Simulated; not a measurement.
# 1T-PbSSe monolayer in a perpendicular field, part 2 of 4

Aim: how the 1T-PbSSe monolayer screens a field along its normal, and what the field does to its bands. A positive field points along +c.

Plane-wave DFT, PBE-D3(BJ), built-in PAW (the session's first sound run).

So far. Step 2 (Relaxation): The lattice constant a goes from 3.521 to 3.878 Å.

**3. Single point, field 0, start network**

A sawtooth potential applies the field, turning back in the middle of the vacuum. With the dipole correction the typed value is the field outside the slab. The induced dipole is small, so the SCF threshold is tight.

The cell differs from the one that the last finished run ended in (c 36.559 → 21.236 Å).

input.yaml

```yaml
crystal:
  lattice:
    - [3.8777501749, 0.0, 0.0]
    - [-1.9388750874, 3.358230161, 0.0]
    - [0.0, 0.0, 21.2360234483]
  atoms:
    - { symbol: Se, position: [0.6666666667, 0.3333333333, 0.4238081589] }
    - { symbol: Pb, position: [0.0, 0.0, 0.5039118641] }
    - { symbol: S, position: [0.3333333333, 0.6666666667, 0.5761918411] }
kpoints:
  mp_grid: { grid: [18, 18, 1] }
  band_path:
    path: [[0, 0, 0], [0.5, 0, 0], [0.33333333, 0.33333333, 0], [0, 0, 0]]
    npoints: 16
hamiltonian:
  xc: pbe
  dispersion: d3bj
scf:
  occupations: { method: fermi_dirac, width: 0.02585 }
  convergence: { dr2_threshold: 1.0e-10 }
efield:
  axis: 3
  dipole_correction: true
  ramp_position: 0.97
  ramp_width: 0.06
  amplitude: 0
output:
  dos: { projected: true, e_range: [-6, 5] }
  bader: true
  write_potential: true
  write_density: true
  volumetric_format: npy
  elf: true
```

The run is started by

```console
dft run input.yaml --threads 2 --pin off --max-ram 3072MiB --backend cpu --events-out ev --progress --plain --runs-dir out
```

Numbers of over 12 decimals in the logs are rounded to 6 here.

The program printed:

```text
[...]
Crystal: 3 atoms, lattice volume = 276.544 Å³
Basis set: ecut = 420 eV, 5459 PW (Γ)
Bands: 22, of which v1, the nominal top of the filled ones, is band 18 counted from 1 (17 counted from 0)
Symmetry: 6 space group operations
[...]
k-points: 37 of 324 (time reversal used)
[...]
SCF iter   1: F=—  HF=-18278.183692 eV  |F-HF|=—  |Δ(HF+E_count)|=         —  Δρ=2.68e-3  dr2=1.71e-1  ethr=1.77e-3  p=-0.051 e·Å  D=-3.32e-2 V/Å  ΔV_dip=0.71 eV  dr2_dipole=3.97e-2  V_vac-E_F(+/−)=6.28/5.58 eV  ⟨swp⟩=9.9  Hψ=5151  notcnv=0
efield: sawtooth ramp at fractional position 0.9700 (set: `efield.ramp_position`, or a place that a band, a saddle search or an elastic batch's reference lends), width 0.0600; the density the first Hamiltonian is built on has a dipole p = -0.051 e·Å; the dipole correction subtracts the counter field D = -3.32e-2 V/Å, which shifts the + side's vacuum level by +0.71 eV against the − side's; the planar-averaged density in the ramp window peaks in size at 7.1e-6 e/Å³
[...]
SCF iter   2: F=—  HF=-18278.305631 eV  |F-HF|=—  |Δ(HF+E_count)|=   1.22e-1  Δρ=7.74e-3  dr2=1.53e0  ethr=4.75e-4  p=0.053 e·Å  D=3.49e-2 V/Å  ΔV_dip=-0.74 eV  dr2_dipole=3.82e-1  V_vac-E_F(+/−)=5.45/6.19 eV  ⟨swp⟩=4.9  Hψ=1935  notcnv=0  recentre
[...]
SCF iter  10: F=-18278.168650 eV  HF=-18278.168650 eV  |F-HF|=2.18e-11  |Δ(HF+E_count)|=  2.51e-10  Δρ=6.64e-8  dr2=1.55e-11  ethr=1.00e-12  p=-0.026 e·Å  D=-1.69e-2 V/Å  ΔV_dip=0.36 eV  dr2_dipole=1.57e-12  V_vac-E_F(+/−)=6.21/5.85 eV  ⟨swp⟩=3.9  Hψ=2241  notcnv=0
SCF 1 converged in 10 iterations: F = -18278.168650 eV  dr2 = 1.55e-11
[...]
NSCF: frozen V_eff on 49 k-points
efield: sawtooth ramp at fractional position 0.9700 (kept from the solve that this one continues, or follows in the run), width 0.0600; the density the first Hamiltonian is built on has a dipole p = -0.026 e·Å; the dipole correction subtracts the counter field D = -1.69e-2 V/Å, which shifts the + side's vacuum level by +0.36 eV against the − side's; the planar-averaged density in the ramp window peaks in size at 5.8e-6 e/Å³
WARN: The output density's exchange-correlation potential varies sharply where the density is thin. Do not read a vacuum level from v_tot or v_xc, or from such a field of the output density. On a cell that repeats whose density bears no net charge and no dipole along the vacuum's axis use v_es (v_loc + v_h of the components); under efield.dipole_correction with no amplitude use v_es + v_field, which holds any externa [...]
SCF converged after 10 iterations
Free energy (F): -18278.168650 eV
[...]
Internal energy: -18278.168403 eV  (E = F + TS)
E sigma→0 (E₀):  -18278.168527 eV
Entropy (-TS):   -0.000248 eV (-0.083 meV/atom)
Fermi energy:    -2.272372 eV
Dipole field:    D = -0.016869 V/Å  (p = -0.025780 e·Å, saw-weighted, corrected)
Work function:   Φ+ = 6.2052 eV   Φ− = 5.8469 eV
Levels:          The Fermi level and band energies are counted from a zero that moves with the ramp; work functions are not
[...]
--- Band table (eV; the first three rows and the last of 37) ---
  k-point 0: bands = [... 14 lower, -3.2430, -3.2430, -2.3740, -2.3740, -1.6496, 0.8170, 2.4935, 2.4935]
  k-point 1: bands = [... 14 lower, -3.4530, -3.2954, -2.5800, -2.3853, -1.4817, 1.0105, 2.3618, 2.5545]
  k-point 2: bands = [... 14 lower, -3.5774, -3.4392, -3.0114, -2.4184, -1.2189, 1.3921, 2.2183, 2.7170]
  k-point 36: bands = [... 14 lower, -5.6440, -5.4237, -3.3326, -3.1907, -1.4065, 2.6734, 2.7463, 4.0680]
--- Bader charges: 3 sites ---
  site symbol  charge [e]  shift [e]
     0     Se     -0.4883     0.0000
     1     Pb      1.1009     0.0001
     2      S     -0.6126     0.0001
  estimated error of the sums over rays = 3.9e-4 e
```

It took 29 s on 2 threads of Arm Neoverse V1, shared host; peak memory 0.61 GiB; 58 s of CPU time.

The column dr2 measures how far the density is from self-consistency, as an energy; F and HF (Harris–Foulkes) agree once it is small.

Numbers from this step:

| Property | Result |
| --- | --- |
| energy at zero smearing | -18278.1685 eV |
| dipole along the normal | -0.02578 e·Å |
| gap along the path | 0.1865 eV |
| smallest direct gap along the path | 0.5639 eV |
| step between the vacuum levels | 0.3582 eV |
| ionisation energy, upper face | 6.307 eV |
| electron affinity, upper face | 6.120 eV |
| ionisation energy, lower face | 5.949 eV |
| gap, the smaller of path and mesh | 0.1865 eV |

Running mean over a fixed 2.5 Å (it still follows the layers) of the planar mean; the ramp of the sawtooth is left out. The electron's electrostatic potential energy less the Fermi level by z:

```
z (Å)  electron's electrostatic potential energy less the Fermi level (eV)
 2.95                                                                 5.85
 3.39                                                                 5.85
 3.83                                                                 5.85
 4.13                                                                 5.85
 4.57                                                                 5.85
 5.01                                                                 5.85
 5.46                                                                 5.84
 5.90                                                                 5.82
 6.19                                                                 5.79
 6.64                                                                 5.65
 7.08                                                                 5.10
 7.52                                                                 3.96
 7.96                                                                 2.62
 8.41                                                                 1.17
 8.70                                                                0.106
 9.14                                                                -1.93
 9.59                                                                -3.90
10.03                                                                -5.16
10.47                                                                -5.68
10.77                                                                -5.88
11.21                                                                -5.97
11.65                                                                -4.97
12.09                                                                -2.82
12.54                                                               -0.472
12.83                                                                0.843
13.27                                                                 2.64
13.71                                                                 4.38
14.16                                                                 5.63
14.60                                                                 6.06
15.04                                                                 6.17
15.34                                                                 6.19
15.78                                                                 6.20
16.22                                                                 6.20
16.66                                                                 6.20
17.11                                                                 6.21
17.40                                                                 6.21
17.84                                                                 6.21
18.29                                                                 6.21
```

The density of states has structure finer than the step of the table below, so its rows give means over 0.2 eV, whole bins alone (the curve runs from -6 to 2.08 eV). Peaks (eV: height): -3.38: 2.94, -2.39: 5.88, -0.98: 8.92, -0.87: 9.98, -0.65: 5.17, 0.86: 6.92, 1.17: 6.86.

Table of density of states by energy, zero at the Fermi level of the run, which the smearing sets inside the gap; means over each step:

```
energy (eV)  density of states (states/eV a cell)
       -4.4                                     0
       -4.2                                 0.593
       -4.0                                  1.53
       -3.8                                  1.85
       -3.6                                  1.69
       -3.4                                  1.37
       -3.2                                  1.54
       -3.0                                  1.77
       -2.8                                  2.00
       -2.6                                  2.42
       -2.4                                  4.13
       -2.2                                  2.90
       -2.0                                  1.92
       -1.8                                  1.56
       -1.6                                  1.40
       -1.4                                  1.97
       -1.2                                  3.13
       -1.0                                  5.45
       -0.8                                  4.45
       -0.6                                  3.83
       -0.4                                  2.40
       -0.2                                  1.32
        0.0                                0.0311
        0.2                                 0.779
        0.4                                 0.979
        0.6                                  1.30
        0.8                                  3.03
        1.0                                  2.40
        1.2                                  1.99
        1.4                                     0
```

Projected DOS per atom over height of the atomic layer and energy from the Fermi level. Layers: Se Pb S from below.

Values in states/eV, 22 rows by 3 columns, each cell a mean:
```
0.00 0.00 0.00
0.00 0.00 0.00
0.59 0.42 0.56
0.92 0.62 0.88
0.39 0.27 0.37
0.20 0.08 0.13
1.29 0.06 0.47
2.31 0.10 1.65
2.36 0.15 2.33
0.72 0.17 1.08
0.48 0.25 0.80
0.85 0.51 1.25
1.09 0.70 1.42
0.60 0.50 0.80
0.51 0.45 0.63
0.51 0.51 0.60
0.48 0.51 0.51
0.04 0.04 0.04
0.00 0.00 0.00
0.00 0.00 0.00
0.00 0.00 0.00
0.00 0.00 0.00
```
Columns: height of the atomic layer (Å) from 9 to 12.2 (not evenly spaced); rows upwards: energy from the Fermi level (eV) from -5.96 to 2.05.

The electronic bands at the labelled points (eV, zero at the Fermi level of the run, which the smearing sets inside the gap):

```
  point  band 15  band 16  band 17  band 18  band 19  band 20  band 21  band 22
      Γ    -0.97    -0.97    -0.10    -0.10     0.62     3.09     4.77     4.77
halfway    -1.90    -1.71    -1.03    -0.29     0.95     3.91     5.30     5.47
      M    -2.37    -2.28    -0.86    -0.48     0.08     3.91     5.30     5.61
halfway    -2.98    -2.54    -0.99    -0.84     0.66     4.68     5.13     5.66
      K    -3.37    -3.15    -1.06    -0.92     0.87     4.95     5.02     6.34
halfway    -2.73    -1.61    -1.04    -0.67     1.14     4.70     4.72     5.47
      Γ    -0.97    -0.97    -0.10    -0.10     0.62     3.09     4.77     4.77
```

The electronic bands as a text plot (rows in eV, shown from -8.1 to 4.8 only):

```
    4.5 |+++++++                 +++           ++++++++++++++++++
    4.0 |    ++++++++++++++++++++                        +++
    3.4 |  ++                                               ++++
    2.9 |++                                                     +
    2.4 |
    1.8 |
    1.3 |    ++++++                              ++++++++++++
    0.7 |++++      +++            +++++++++++++++            ++++
    0.2 |             ++++++++++++
   -0.3 |**********************                        **********
   -0.9 |********************************************************
   -1.4 |**********                         *********************
   -1.9 |    *** *********                      ****     ***
   -2.5 |       ***   ***************        ***    *****
   -3.0 |          **             ***********  *******
   -3.5 |            ***             **************
   -4.1 |               *************
   -4.6 |
   -5.2 |
   -5.7 |
   -6.2 |***                                                   **
   -6.8 |   ********                                  *********
   -7.3 |           ****                         *****
   -7.8 |               ***************     *****
         Γ                   M           K                      Γ
```

Electrostatic potential energy in the ca plane at fractional y = 0.000, with atoms of Pb within 0.2 Å of it. With pseudopotentials it is smooth inside the atoms' cores, unlike the true potential.

Ten even steps from '0' (-36 eV) to '9' (4 eV), each cell a mean:
```
99999999999999998500101689999999999999999999
99999999999999998720004799999999999999999999
99999999999999998875567899999999999999999999
99999999999999888888888889999999999999999999
99999999999999888899998888999999999999999999
99999999999999888888888888999999999999999999
99999999999999988887778899999999999999999999
99999999999999998852136899999999999999999999
99999999999999998600002789999999999999999999
99999999999999998401200689999999999999999999
```
Columns run along c (16.0 Å, from fractional 0.16 to 0.92 of the cell; values clipped at the 3rd and 97th percentile), rows up along a (3.9 Å). Atoms in or near the plane, at fractional coordinates: Pb at (0.50, 0.00).

Valence density in the ca plane at fractional y = 0.000, with atoms of Pb within 0.2 Å of it. It is the smooth field of the valence electrons, not physical close to the nuclei.

Ten steps, logarithmic in the rise over the least value, from '0' (0.00 × 1e0 e/Å³) to '9' (8.46 × 1e0 e/Å³), each cell a mean:
```
00000000000000000000125799752100000000000000
00000000000000000001124577532100000000000000
00000000000000000012222344322211000000000000
00000000000000000122322222222221000000000000
00000000000000000123332111223321000000000000
00000000000000000123332211223321000000000000
00000000000000000112222233222211000000000000
00000000000000000011223455432110000000000000
00000000000000000001124788742100000000000000
00000000000000000000125899852100000000000000
```
Columns run along c (16.0 Å, from fractional 0.09 to 0.84 of the cell), rows up along a (3.9 Å). Atoms in or near the plane, at fractional coordinates: Pb at (0.50, 0.00).

ELF in the ca plane at fractional y = 0.000, with atoms of Pb within 0.2 Å of it. It is the smooth field of the valence electrons, not physical close to the nuclei.

Ten even steps from '0' (0.00) to '9' (0.74), each cell a mean:
```
00000000000000012440014310000000000000000000
00000000000001123344344321100000000000000000
00000000000135665434433455421000000000000000
00000000001368998642235788863100000000000000
00000000002579999741126899975200000000000000
00000000002479999742125899974200000000000000
00000000001257887533334677642100000000000000
00000000000012344344443333210000000000000000
00000000000000012342134310000000000000000000
00000000000000012430014310000000000000000000
```
Columns run along c (16.0 Å, from fractional 0.16 to 0.92 of the cell), rows up along a (3.9 Å). Atoms in or near the plane, at fractional coordinates: Pb at (0.50, 0.00).

The gap is 0.19 eV, with the valence edge 6.31 eV and the conduction edge 6.12 eV under the upper vacuum level. Spin-orbit coupling, left out in this run, matters for the bands of elements this heavy.

**4. Atoms held, field 0.05 V/Å**

input.yaml, as its differences from that of step 3:

```diff
@@ -25,6 +25,4 @@
   ramp_width: 0.06
-  amplitude: 0
+  amplitude: 0.05
 output:
-  dos: { projected: true, e_range: [-6, 5] }
-  bader: true
   write_potential: true
@@ -32,2 +30 @@
   volumetric_format: npy
-  elf: true
```

The program printed:

```text
[...]
Crystal: 3 atoms, lattice volume = 276.544 Å³
Basis set: ecut = 420 eV, 5459 PW (Γ)
Bands: 22, of which v1, the nominal top of the filled ones, is band 18 counted from 1 (17 counted from 0)
Symmetry: 6 space group operations
[...]
k-points: 37 of 324 (time reversal used)
[...]
--- Band table (eV; the first three rows and the last of 37) ---
  k-point 0: bands = [... 14 lower, -3.2435, -3.2435, -2.3791, -2.3791, -1.6534, 0.8134, 2.4909, 2.4909]
  k-point 1: bands = [... 14 lower, -3.4535, -3.2960, -2.5850, -2.3903, -1.4853, 1.0068, 2.3564, 2.5519]
  k-point 2: bands = [... 14 lower, -3.5794, -3.4401, -3.0163, -2.4231, -1.2223, 1.3886, 2.2111, 2.7143]
  k-point 36: bands = [... 14 lower, -5.6468, -5.4264, -3.3335, -3.1960, -1.4096, 2.6688, 2.7430, 4.0631]
[key lines of the parts left out:]
SCF converged after 11 iterations
Free energy (F): -18278.167832 eV
Fermi energy:    -2.276341 eV
Dipole field:    D = -0.004544 V/Å  (p = -0.006945 e·Å, saw-weighted, corrected)
```

Wall time 20 s (2 threads); peak memory 0.59 GiB; 40 s of CPU time.

The dipole is -0.00695 e·Å, 0.0188 e·Å from its value without field, and the gap 0.189 eV.

**5. Single point, field -0.05 V/Å**

input.yaml, as its differences from that of step 4:

```diff
@@ -25,3 +25,3 @@
   ramp_width: 0.06
-  amplitude: 0.05
+  amplitude: -0.05
 output:
```

The program printed:

```text
[...]
Crystal: 3 atoms, lattice volume = 276.544 Å³
Basis set: ecut = 420 eV, 5459 PW (Γ)
Bands: 22, of which v1, the nominal top of the filled ones, is band 18 counted from 1 (17 counted from 0)
Symmetry: 6 space group operations
[...]
k-points: 37 of 324 (time reversal used)
[...]
--- Band table (eV; the first three rows and the last of 37) ---
  k-point 0: bands = [... 14 lower, -3.2427, -3.2427, -2.3691, -2.3691, -1.6461, 0.8204, 2.4959, 2.4959]
  k-point 1: bands = [... 14 lower, -3.4526, -3.2950, -2.5752, -2.3805, -1.4783, 1.0138, 2.3658, 2.5570]
  k-point 2: bands = [... 14 lower, -3.5757, -3.4385, -3.0068, -2.4140, -1.2156, 1.3953, 2.2238, 2.7194]
  k-point 36: bands = [... 14 lower, -5.6415, -5.4212, -3.3319, -3.1856, -1.4036, 2.6776, 2.7492, 4.0726]
[key lines of the parts left out:]
SCF converged after 11 iterations
Free energy (F): -18278.170410 eV
Fermi energy:    -2.268613 eV
Dipole field:    D = -0.029193 V/Å  (p = -0.044614 e·Å, saw-weighted, corrected)
```

Wall time 20 s (2 threads); peak memory 0.59 GiB; 40 s of CPU time.

The dipole is -0.0446 e·Å, -0.0188 e·Å from its value without field, and the gap 0.184 eV.

**6. Atoms held, field 0.1 V/Å**

input.yaml, as its differences from that of step 5:

```diff
@@ -23,5 +23,5 @@
   dipole_correction: true
-  ramp_position: 0.97
-  ramp_width: 0.06
-  amplitude: -0.05
+  ramp_position: 0.9411
+  ramp_width: 0.1107
+  amplitude: 0.1
 output:
```

The program printed:

```text
[...]
Crystal: 3 atoms, lattice volume = 276.544 Å³
Basis set: ecut = 420 eV, 5459 PW (Γ)
Bands: 22, of which v1, the nominal top of the filled ones, is band 18 counted from 1 (17 counted from 0)
Symmetry: 6 space group operations
[...]
k-points: 37 of 324 (time reversal used)
[...]
--- Band table (eV; the first three rows and the last of 37) ---
  k-point 0: bands = [... 14 lower, -3.2372, -3.2372, -2.3775, -2.3775, -1.6504, 0.8164, 2.4950, 2.4950]
  k-point 1: bands = [... 14 lower, -3.4473, -3.2899, -2.5833, -2.3885, -1.4822, 1.0099, 2.3563, 2.5560]
  k-point 2: bands = [... 14 lower, -3.5746, -3.4343, -3.0144, -2.4211, -1.2191, 1.3918, 2.2090, 2.7184]
  k-point 36: bands = [... 14 lower, -5.6428, -5.4224, -3.3277, -3.1946, -1.4060, 2.6708, 2.7464, 4.0649]
[key lines of the parts left out:]
SCF converged after 11 iterations
Free energy (F): -18278.167956 eV
Fermi energy:    -2.273580 eV
Dipole field:    D = 0.007785 V/Å  (p = 0.011897 e·Å, saw-weighted, corrected)
```

Run time: 20 s. Hardware: 2 threads; peak memory 0.59 GiB.

The dipole is 0.0119 e·Å, 0.0377 e·Å from its value without field, and the gap 0.191 eV.

[end of part 2 of 4]

[Logs are printed without paths, hosts, clocks, repeated set-up lines and the standing remarks that a program may print on its own settings, such as how far it seeks lower states.]

[Hosts, paths, dates, database ids (printed as entryN), source tags and the programs' standing remarks are cut or masked in the printed files.]

[Maps of the electrostatic potential energy from the program leave out the sawtooth potential of an applied field or a dipole correction, so their vacuum need not be flat; planar profiles and work functions include it.]

[The density of states shown here was stored with 400 of the rows of the run's finer table, so its peaks can read low, often by over a quarter, or be missed, and its means over a window can be off by a tenth or more.]
